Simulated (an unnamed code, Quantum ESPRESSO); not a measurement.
# STM maps of silicene, 3×3 cell, one Si replaced by B, part 2 of 6

Aim: filled- and empty-state images of silicene, 3×3 cell, one Si replaced by B in the Tersoff-Hamann picture.

Quantum ESPRESSO 7.5; plane-wave DFT, PBEsol, GBRV ultrasoft pseudopotentials; geometry and cross-check by the unnamed code with PAW datasets.

So far. Step 2 (Geometry from the unnamed code): The relaxation lowers the energy by 80 meV an atom.

## 3. Ground state

The faces differ, yet the run goes without a dipole correction: the window maps sit close to the surface, but its vacuum levels are no clean work functions.

Level of this step: plane-wave DFT, PBEsol, GBRV ultrasoft pseudopotentials (Quantum ESPRESSO 7.5).

Input file scf.in:

```
&control
  prefix = 'scf'
  outdir = './out'
  pseudo_dir = './pseudo'
  calculation = 'scf'
  tprnfor = .true.
/
&system
  ibrav = 0
  nat = 18
  ntyp = 2
  ecutwfc = 40
  ecutrho = 200
  occupations = 'smearing'
  smearing = 'gaussian'
  degauss = 0.01
  nspin = 2
  starting_magnetization(2) = 0.17
/
&electrons
  conv_thr = 1e-07
  mixing_beta = 0.4
  electron_maxstep = 120
  mixing_mode = 'local-TF'
/
ATOMIC_SPECIES
  Si  28.0850  si_pbesol_v1.uspp.F.UPF
  B   10.8100  b_pbesol_v1.4.uspp.F.UPF
CELL_PARAMETERS angstrom
  11.60999999997845 0.00000000000000 0.00000000000000
  -5.80499999998922 10.05455493791867 0.00000000000000
  0.00000000000000 0.00000000000000 15.45000000000000
ATOMIC_POSITIONS crystal
  Si  0.209506921773 0.123826411561 0.496027684645
  Si  0.209506921773 0.419013843546 0.496027684645
  Si  0.221384056650 0.777358694992 0.490138782236
  Si  0.555974638342 0.111949276683 0.490138782236
  Si  0.554259981129 0.443796657231 0.489005027065
  Si  0.555974638342 0.777358694992 0.490138782236
  Si  0.914319489788 0.123826411561 0.496027684645
  Si  0.889536676102 0.443796657231 0.489005027065
  Si  0.889536676102 0.779073352205 0.489005027065
  B   0.111111111111 0.222222222222 0.500599164386
  Si  0.113177479406 0.550460403860 0.508480359197
  Si  0.113177479406 0.896050408879 0.508480359197
  Si  0.437282924454 0.220155853927 0.508480359197
  Si  0.437282924454 0.550460403860 0.508480359197
  Si  0.444444444444 0.888888888889 0.513070105691
  Si  0.782872929473 0.220155853927 0.508480359197
  Si  0.777777777778 0.555555555556 0.509934092904
  Si  0.782872929473 0.896050408879 0.508480359197
K_POINTS automatic
  3 3 1 0 0 0
```

Run with:

```console
> OMP_NUM_THREADS=1 mpirun -n 4 pw.x -nk 1 -in scf.in > scf.out
```

What it wrote:

```text
Program PWSCF v.7.5 starts
[citation notice left out]

     Parallel version (MPI & OpenMP), running on       4 processor cores
     Number of MPI processes:                 4
     Threads/MPI process:                     1

     MPI processes distributed on     1 nodes
[...]
Current dimensions of program PWSCF are:
     Max number of different atomic species (ntypx) = 10
     Max number of k-points (npk) =  40000
     Max angular momentum in pseudopotentials (lmaxx) =  4
     Message from routine setup:
     using ibrav=0 with symmetry is DISCOURAGED, use correct ibrav instead

     R & G space division:  proc/nbgrp/npool/nimage =       4
     Subspace diagonalization in iterative solution of the eigenvalue problem:
     a serial algorithm will be used

     Parallelization info
     --------------------
     sticks:   dense  smooth     PW     G-vecs:    dense   smooth      PW
     Min        1661    1329    353               145408   104017   14241
     Max        1663    1330    355               145411   104022   14242
     Sum        6649    5317   1417               581639   416073   56965

     Using Slab Decomposition

     bravais-lattice index     =            0
     lattice parameter (alat)  =      21.9397  a.u.
     unit-cell volume          =   12170.8289 (a.u.)^3
     number of atoms/cell      =           18
     number of atomic types    =            2
     number of electrons       =        71.00
     number of Kohn-Sham states=           43
     kinetic-energy cutoff     =      40.0000  Ry
     charge density cutoff     =     200.0000  Ry
     scf convergence threshold =      1.0E-07
     mixing beta               =       0.4000
     number of iterations used =            8  local-TF  mixing
     Exchange-correlation= SLA  PW   PSX  PSC
                           (   1   4  10   8   0   0   0)

     celldm(1)=  21.939720  celldm(2)=   0.000000  celldm(3)=   0.000000
     celldm(4)=   0.000000  celldm(5)=   0.000000  celldm(6)=   0.000000

     crystal axes: (cart. coord. in units of alat)
               a(1) = (   1.000000   0.000000   0.000000 )
               a(2) = (  -0.500000   0.866025   0.000000 )
               a(3) = (   0.000000   0.000000   1.330749 )

     reciprocal axes: (cart. coord. in units 2 pi/alat)
               b(1) = (  1.000000  0.577350 -0.000000 )
               b(2) = (  0.000000  1.154701  0.000000 )
               b(3) = (  0.000000 -0.000000  0.751456 )

     PseudoPot. # 1 for Si read from file:
     ./pseudo/si_pbesol_v1.uspp.F.UPF
     Pseudo is Ultrasoft + core correction, Zval =  4.0
     Generated by new atomic code, or converted to UPF format
     Using radial grid of  899 points,  6 beta functions with:
                l(1) =   0
                l(2) =   0
                l(3) =   1
                l(4) =   1
                l(5) =   2
                l(6) =   2
     Q(r) pseudized with  8 coefficients,  rinner =    0.900   0.900   0.900
                                                       0.900   0.900

     PseudoPot. # 2 for B  read from file:
     ./pseudo/b_pbesol_v1.4.uspp.F.UPF
     Pseudo is Ultrasoft + core correction, Zval =  3.0
     Generated by new atomic code, or converted to UPF format
     Using radial grid of  781 points,  4 beta functions with:
                l(1) =   0
                l(2) =   0
                l(3) =   1
                l(4) =   1
     Q(r) pseudized with  8 coefficients,  rinner =    1.100   1.100   1.100

     atomic species   valence    mass     pseudopotential
     Si                4.00    28.08500     Si( 1.00)
     B                 3.00    10.81000     B ( 1.00)

     Starting magnetic structure
     atomic species   magnetization
     Si              0.000
     B               0.170

      6 Sym. Ops. (no inversion) found ( 4 have fractional translation)

   Cartesian axes

     site n.     atom                  positions (alat units)
         1        Si     tau(   1) = (   0.1475937   0.1072368   0.6600885  )
         2        Si     tau(   2) = (   0.0000000   0.3628766   0.6600885  )
         3        Si     tau(   3) = (  -0.1672953   0.6732124   0.6522519  )
         4        Si     tau(   4) = (   0.5000000   0.0969509   0.6522519  )
         5        Si     tau(   5) = (   0.3323617   0.3843392   0.6507431  )
         6        Si     tau(   6) = (   0.1672953   0.6732124   0.6522519  )
         7        Si     tau(   7) = (   0.8524063   0.1072368   0.6600885  )
         8        Si     tau(   8) = (   0.6676383   0.3843392   0.6507431  )
         9        Si     tau(   9) = (   0.5000000   0.6746973   0.6507431  )
        10        B      tau(  10) = (   0.0000000   0.1924501   0.6661720  )
        11        Si     tau(  11) = (  -0.1620527   0.4767127   0.6766599  )
        12        Si     tau(  12) = (  -0.3348477   0.7760024   0.6766599  )
        13        Si     tau(  13) = (   0.3272050   0.1906606   0.6766599  )
        14        Si     tau(  14) = (   0.1620527   0.4767127   0.6766599  )
        15        Si     tau(  15) = (  -0.0000000   0.7698004   0.6827677  )
        16        Si     tau(  16) = (   0.6727950   0.1906606   0.6766599  )
        17        Si     tau(  17) = (   0.5000000   0.4811252   0.6785945  )
        18        Si     tau(  18) = (   0.3348477   0.7760024   0.6766599  )

     number of k points=     3  Gaussian smearing, width (Ry)=  0.0100
                       cart. coord. in units 2pi/alat
        k(    1) = (   0.0000000   0.0000000   0.0000000), wk =   0.1111111
        k(    2) = (   0.0000000   0.3849002   0.0000000), wk =   0.6666667
        k(    3) = (   0.3333333   0.5773503   0.0000000), wk =   0.2222222

     Dense  grid:   581639 G-vectors     FFT dimensions: ( 108, 108, 135)

     Smooth grid:   416073 G-vectors     FFT dimensions: (  90,  90, 120)

     Generating pointlists ...
     new r_m :   0.0703 (alat units)  1.5434 (a.u.) for type    1
     new r_m :   0.0703 (alat units)  1.5434 (a.u.) for type    2

     Initial potential from superposition of free atoms

     starting charge      70.9887, renormalised to      71.0000

     negative rho (up, down):  2.346E-03 2.348E-03
     Starting wfcs are   72 randomized atomic wfcs

     Self-consistent Calculation

     iteration #  1     ecut=    40.00 Ry     beta= 0.40
     Davidson diagonalization with overlap
[...]
absolute magnetization    =     0.00 Bohr mag/cell

     iteration # 11     ecut=    40.00 Ry     beta= 0.40
[...]
negative rho (up, down):  3.044E-03 3.045E-03

[...]
total energy              =    -167.88483413 Ry
     estimated scf accuracy    <       0.00000381 Ry

     total magnetization       =     0.00 Bohr mag/cell
     absolute magnetization    =     0.00 Bohr mag/cell

     iteration # 12     ecut=    40.00 Ry     beta= 0.40
[...]
negative rho (up, down):  3.063E-03 3.063E-03

[...]
total energy              =    -167.88483782 Ry
     estimated scf accuracy    <       0.00000199 Ry

     total magnetization       =     0.00 Bohr mag/cell
     absolute magnetization    =     0.00 Bohr mag/cell

     iteration # 13     ecut=    40.00 Ry     beta= 0.40
[...]
negative rho (up, down):  3.096E-03 3.096E-03

[...]
total energy              =    -167.88483834 Ry
     estimated scf accuracy    <       0.00000032 Ry

     total magnetization       =     0.00 Bohr mag/cell
     absolute magnetization    =     0.00 Bohr mag/cell

     iteration # 14     ecut=    40.00 Ry     beta= 0.40
[...]
negative rho (up, down):  3.119E-03 3.119E-03

     Magnetic moment per site  (integrated on atomic sphere of radius R)
     atom   1 (R=0.070)  charge=  1.0491  magn=  0.0000
     atom   2 (R=0.070)  charge=  1.0491  magn=  0.0000
     atom   3 (R=0.070)  charge=  1.0516  magn=  0.0000
     atom   4 (R=0.070)  charge=  1.0516  magn=  0.0000
     atom   5 (R=0.070)  charge=  1.0642  magn=  0.0000
     atom   6 (R=0.070)  charge=  1.0516  magn=  0.0000
     atom   7 (R=0.070)  charge=  1.0491  magn=  0.0000
     atom   8 (R=0.070)  charge=  1.0642  magn=  0.0000
     atom   9 (R=0.070)  charge=  1.0642  magn=  0.0000
     atom  10 (R=0.070)  charge=  1.6796  magn=  0.0000
     atom  11 (R=0.070)  charge=  1.0529  magn= -0.0000
     atom  12 (R=0.070)  charge=  1.0529  magn= -0.0000
     atom  13 (R=0.070)  charge=  1.0529  magn= -0.0000
     atom  14 (R=0.070)  charge=  1.0529  magn= -0.0000
     atom  15 (R=0.070)  charge=  1.0641  magn= -0.0000
     atom  16 (R=0.070)  charge=  1.0529  magn= -0.0000
     atom  17 (R=0.070)  charge=  1.0630  magn= -0.0000
     atom  18 (R=0.070)  charge=  1.0529  magn= -0.0000

[...]
End of self-consistent calculation

 ------ SPIN UP ------------

          k = 0.0000 0.0000 0.0000 ( 52007 PWs)   bands (ev):

   -13.5687 -12.4098 -12.3774 -12.3774 -12.2675 -12.2675 -12.2456 -10.3478
   -10.3478 -10.3188 -10.3007  -8.2790  -8.2790  -8.2457  -8.1875  -8.1875
    -7.9987  -7.0638  -7.0638  -5.4992  -5.1501  -5.1501  -5.0632  -4.9166
    -4.9166  -4.7898  -4.3725  -4.3133  -4.3133  -4.2627  -4.2065  -4.2065
    -3.8403  -3.8403  -2.4012  -2.3613  -2.3366  -2.3366  -1.3989  -1.3989
    -1.3416  -1.2674  -1.2186

          k = 0.0000 0.3849 0.0000 ( 52016 PWs)   bands (ev):

   -13.4271 -13.0037 -12.5901 -12.5899 -11.8203 -11.8129 -11.5327 -11.1128
   -11.1091  -9.6212  -9.6188  -9.4489  -8.9553  -8.8702  -7.5440  -7.4908
    -6.7120  -6.6566  -6.5527  -5.7572  -5.6904  -5.3943  -5.3500  -5.2702
    -5.1567  -4.9539  -4.7941  -4.6052  -4.5321  -4.4729  -4.0813  -3.8065
    -3.7590  -3.5265  -3.1195  -3.0847  -1.6806  -1.6605  -1.6189  -1.4044
    -1.0228  -0.9858  -0.8316

          k = 0.3333 0.5774 0.0000 ( 52026 PWs)   bands (ev):

   -13.1816 -13.1499 -13.0947 -12.0162 -11.8830 -11.8740 -11.2493 -11.2233
   -11.2124  -9.8510  -9.7215  -9.6300  -8.6168  -8.5422  -8.5095  -6.3194
    -6.1798  -6.1706  -6.1078  -6.0788  -5.9888  -5.8403  -5.8236  -5.7948
    -5.0539  -5.0462  -5.0338  -4.7538  -4.5524  -4.5445  -3.9418  -3.8766
    -3.8169  -3.2544  -3.2516  -3.1824  -1.8313  -1.7011  -1.6772  -0.9192
    -0.7303  -0.7207  -0.6835

 ------ SPIN DOWN ----------

          k = 0.0000 0.0000 0.0000 ( 52007 PWs)   bands (ev):

   -13.5687 -12.4098 -12.3774 -12.3774 -12.2675 -12.2675 -12.2455 -10.3478
   -10.3478 -10.3188 -10.3007  -8.2790  -8.2790  -8.2457  -8.1875  -8.1875
    -7.9987  -7.0638  -7.0638  -5.4992  -5.1501  -5.1501  -5.0632  -4.9166
    -4.9166  -4.7898  -4.3725  -4.3133  -4.3133  -4.2627  -4.2065  -4.2065
    -3.8403  -3.8403  -2.4011  -2.3613  -2.3366  -2.3366  -1.3989  -1.3989
    -1.3416  -1.2674  -1.2186

          k = 0.0000 0.3849 0.0000 ( 52016 PWs)   bands (ev):

   -13.4271 -13.0037 -12.5901 -12.5899 -11.8203 -11.8129 -11.5327 -11.1128
   -11.1091  -9.6212  -9.6188  -9.4489  -8.9553  -8.8702  -7.5440  -7.4908
    -6.7121  -6.6566  -6.5527  -5.7572  -5.6904  -5.3943  -5.3500  -5.2702
    -5.1567  -4.9539  -4.7941  -4.6052  -4.5321  -4.4729  -4.0813  -3.8065
    -3.7590  -3.5265  -3.1195  -3.0847  -1.6805  -1.6605  -1.6189  -1.4044
    -1.0227  -0.9858  -0.8319

          k = 0.3333 0.5774 0.0000 ( 52026 PWs)   bands (ev):

   -13.1816 -13.1499 -13.0947 -12.0162 -11.8830 -11.8740 -11.2493 -11.2233
   -11.2123  -9.8510  -9.7215  -9.6300  -8.6168  -8.5422  -8.5094  -6.3194
    -6.1798  -6.1706  -6.1078  -6.0788  -5.9888  -5.8403  -5.8236  -5.7948
    -5.0539  -5.0462  -5.0338  -4.7538  -4.5524  -4.5445  -3.9418  -3.8766
    -3.8168  -3.2544  -3.2515  -3.1824  -1.8313  -1.7011  -1.6772  -0.9193
    -0.7304  -0.7207  -0.6832

     the Fermi energy is    -3.0192 ev

!    total energy              =    -167.88483853 Ry
     estimated scf accuracy    <       0.00000005 Ry
     smearing contrib. (-TS)   =      -0.00559704 Ry
     internal energy E=F+TS    =    -167.87924149 Ry

     The total energy is F=E-TS. E is the sum of the following terms:
     one-electron contribution =    -501.10500659 Ry
     hartree contribution      =     259.64329053 Ry
     xc contribution           =     -73.67033856 Ry
     ewald contribution        =     147.25281313 Ry

     total magnetization       =     0.00 Bohr mag/cell
     absolute magnetization    =     0.00 Bohr mag/cell

     convergence has been achieved in  14 iterations

     negative rho (up, down):  3.119E-03 3.119E-03

     Forces acting on atoms (cartesian axes, Ry/au):

     atom    1 type  1   force =     0.00028242   -0.00016306    0.00055089
     atom    2 type  1   force =     0.00000000    0.00032611    0.00055089
     atom    3 type  1   force =    -0.00054548   -0.00031493    0.00146333
     atom    4 type  1   force =     0.00000000    0.00062987    0.00146333
     atom    5 type  1   force =     0.00002392    0.00001381    0.00138016
     atom    6 type  1   force =     0.00054548   -0.00031493    0.00146333
     atom    7 type  1   force =    -0.00028242   -0.00016306    0.00055089
     atom    8 type  1   force =    -0.00002392    0.00001381    0.00138016
     atom    9 type  1   force =     0.00000000   -0.00002762    0.00138016
     atom   10 type  2   force =     0.00000000    0.00000000   -0.00027194
     atom   11 type  1   force =     0.00032119    0.00019335   -0.00118504
     atom   12 type  1   force =     0.00032804    0.00018148   -0.00118504
     atom   13 type  1   force =     0.00000685   -0.00037483   -0.00118504
     atom   14 type  1   force =    -0.00032119    0.00019335   -0.00118504
     atom   15 type  1   force =     0.00000000    0.00000000   -0.00141903
     atom   16 type  1   force =    -0.00000685   -0.00037483   -0.00118504
     atom   17 type  1   force =     0.00000000    0.00000000   -0.00138195
     atom   18 type  1   force =    -0.00032804    0.00018148   -0.00118504

     Total force =     0.005275     Total SCF correction =     0.000205

[...]
=------------------------------------------------------------------------------=
   JOB DONE.
=------------------------------------------------------------------------------=
```

This step gave:

* free energy: -2284.1896 eV
* energy at zero smearing: -2284.1515 eV
* Fermi energy: -3.019 eV

## 4. Electrostatic potential

The electrostatic potential (plot_num = 11) is written and averaged over planes.

Input file pot.in:

```
&inputpp
  prefix = 'scf'
  outdir = './out'
  filplot = 'pot.dat'
  plot_num = 11
/
```

Run with:

```console
> OMP_NUM_THREADS=1 mpirun -n 4 pp.x -in pot.in > pot.out
```

What it wrote:

```text
[banner, memory and clock lines left out]
Program POST-PROC v.7.5 starts

          URL

     ./out/scf.save/

     IMPORTANT: XC functional enforced from input :
     Exchange-correlation= PBESOL
                           (   1   4  10   8   0   0   0)
     Any further DFT definition will be discarded
     Please, verify this is what you really want

     negative rho (up, down):  3.119E-03 3.119E-03

     Calling punch_plot, plot_num =  11
     Writing data to file  pot.dat
     Message from routine chdens:
     namelist plot not found or invalid, exiting
```

Read from the output:

- slope of the potential above: -8.49e-4 eV/Å
- upper vacuum line continued to the top atoms, over the Fermi level: 5.198 eV
- slope of the potential below: -9.92e-4 eV/Å
- lower vacuum line continued to the bottom atoms, over the Fermi level: 5.184 eV

Electrostatic potential energy of an electron; zero at the Fermi level. The potential energy, planar mean by z:

```csv
z (Å),"potential energy, planar mean (eV)"
0.0,5.19
0.5,5.19
1.0,5.19
1.5,5.19
2.0,5.19
2.5,5.19
3.0,5.19
3.5,5.19
4.0,5.18
4.5,5.18
5.0,5.14
5.5,5.02
6.0,4.53
6.5,2.72
7.0,-3.30
7.5,-13.4
8.0,-12.6
8.5,-2.39
9.0,3.03
9.5,4.63
10.0,5.05
10.5,5.16
11.0,5.19
11.5,5.19
12.0,5.19
12.5,5.19
13.0,5.19
13.5,5.19
14.0,5.19
14.5,5.19
15.0,5.19
```

The vacuum is flat to 1.0 meV/Å, so its level is well defined. Inside the slab the curve depends on the local part of the pseudopotentials; only the vacuum level has a meaning of its own.

(Continued in part 3 of 6.)

[Logs are printed without paths, hosts, clocks, repeated set-up lines and the standing remarks that a program may print on its own settings, such as how far it seeks lower states.]

[Hosts, paths, dates, database ids (printed as entryN), source tags and the programs' standing remarks are cut or masked in the printed files.]

[Maps of the electrostatic potential energy from the unnamed code leave out the sawtooth potential of an applied field or a dipole correction, so their vacuum need not be flat; planar profiles and work functions include it.]
